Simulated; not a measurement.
## RbSbS3 (model cell, started as cubic perovskite with Sb in the octahedra), mode at q = (0, -0.5, -0.5) of 120.3i cm⁻¹, pattern of space group no. 10: energy from the parent against largest atomic shift, fitted and tested on a withheld row

System: RbSbS3 (model cell, started as cubic perovskite with Sb in the octahedra), mode at q = (0, -0.5, -0.5) of 120.3i cm⁻¹, pattern of space group no. 10, 2 Rb, 2 Sb and 6 S in the cell. Cell as run: a = 5.071, b = 7.172, c = 7.172 Å, angles 90.0, 90.0, 90.0°, 10 atoms. From the study “RbSbS3 (model cell, started as cubic perovskite with Sb in the octahedra): a soft mode frozen in”.

Method: DFT PBEsol, scalar-relativistic, plane waves, PAW; PAW set soft_1. Settings shared by all rows: cutoff 420 eV, Methfessel-Paxton occupations, smearing width 0.2 eV. Each path keeps the symmetry of its pattern, so a lower phase may lie along a pattern not tried. Spin-orbit coupling is left out, which can matter for the heavy elements here. A phonon run warned that its eigensolver left some bands unconverged in a pass. The starting cell was built on a prototype and not taken from a measurement, so the phase need not exist.

Results; the value marked ? is withheld:

```
largest atomic shift (Å)  energy from the parent (meV/atom)
                       0                               0.00
                    0.04                              -0.33
                    0.08                              -1.23
                    0.14                              -3.24
                    0.22                              -6.30
                    0.32                                  ?
                    0.45                             -13.10
                     0.6                              -7.66
```

Choose a law, fit it, and give the withheld energy from the parent (largest atomic shift = 0.32 Å).

**Law.** Measured from the parent, where it is zero, the energy is expanded in even powers of the amplitude, as for a mode whose two signs are alike. In symbols, E = c2 u² + c4 u⁴ + c6 u⁶, with energy from the parent in meV/atom.

**Fit.** Least squares on 6 rows gives c2 = -161.748, c4 = 594.77 and c6 = -568.315.

| largest atomic shift (Å) | computed | fit | computed − fit |
| --- | --- | --- | --- |
| 0.04 | -0.33 | -0.257 | -0.073 |
| 0.08 | -1.23 | -1.011 | -0.219 |
| 0.14 | -3.24 | -2.946 | -0.294 |
| 0.22 | -6.30 | -6.500 | 0.200 |
| 0.45 | -13.10 | -13.084 | -0.016 |
| 0.6 | -7.66 | -7.662 | 0.002 |

The quadratic term is negative, so the parent is unstable along this mode; the fit's minimum lies at u = 0.43 Å, 13.2 meV/atom down.

**Prediction.** At largest atomic shift = 0.32 Å the law predicts -10.937 meV/atom. The computed value is -9.89 meV/atom, 1.047 above the prediction (9.6 % of it). The row lies between fitted rows, so this is an interpolation. The miss is 6 times the rms residual of the fit, 0.173.

So the prediction fails: the law follows the fitted rows but not this one.

Wall times in the study that this comes from, which may hold more runs than are used here (PBEsol, RbSbS3, cutoff 420 eV), all on 8 threads of Arm Neoverse V2, shared host:

| run | atoms | k-mesh | q-mesh | runs | wall time |
| --- | --- | --- | --- | --- | --- |
| SCF | 5 | 4×4×4 | – | 1 | 0.51 s |
| cell relaxation | 5 | 4×4×4 | – | 1 | 1.7 s |
| cell relaxation | 5 | 8×8×8 | – | 2 | 3.2 to 4.2 s each |
| DFPT phonons | 5 | 8×8×8 | – | 1 | 23 s |
| DFPT phonons | 5 | 8×8×8 | 2×2×2 | 1 | 96 s |
| SCF | 10 | 8×8×4 | – | 9 | 4.4 to 11 s each |
| cell relaxation | 10 | 8×8×4 | – | 2 | 9.5 to 23 s each |
| DFPT phonons | 10 | 8×8×4 | – | 1 | 2.3 min |
| SCF | 10 | 8×6×6 | – | 25 | 4.5 to 11 s each |
| cell relaxation | 10 | 8×6×6 | – | 2 | 36 to 47 s each |
| cell relaxation | 10 | 6×8×6 | – | 1 | 24 s |
| DFPT phonons | 10 | 6×8×6 | – | 1 | 4.2 min |
| cell relaxation | 10 | 6×6×8 | – | 1 | 26 s |
| DFPT phonons | 10 | 6×6×8 | – | 1 | 5.4 min |

[Logs are printed without paths, hosts, clocks, repeated set-up lines and the standing remarks that a program may print on its own settings, such as how far it seeks lower states.]

[Hosts, paths, dates, database ids (printed as entryN), source tags and the programs' standing remarks are cut or masked in the printed files.]
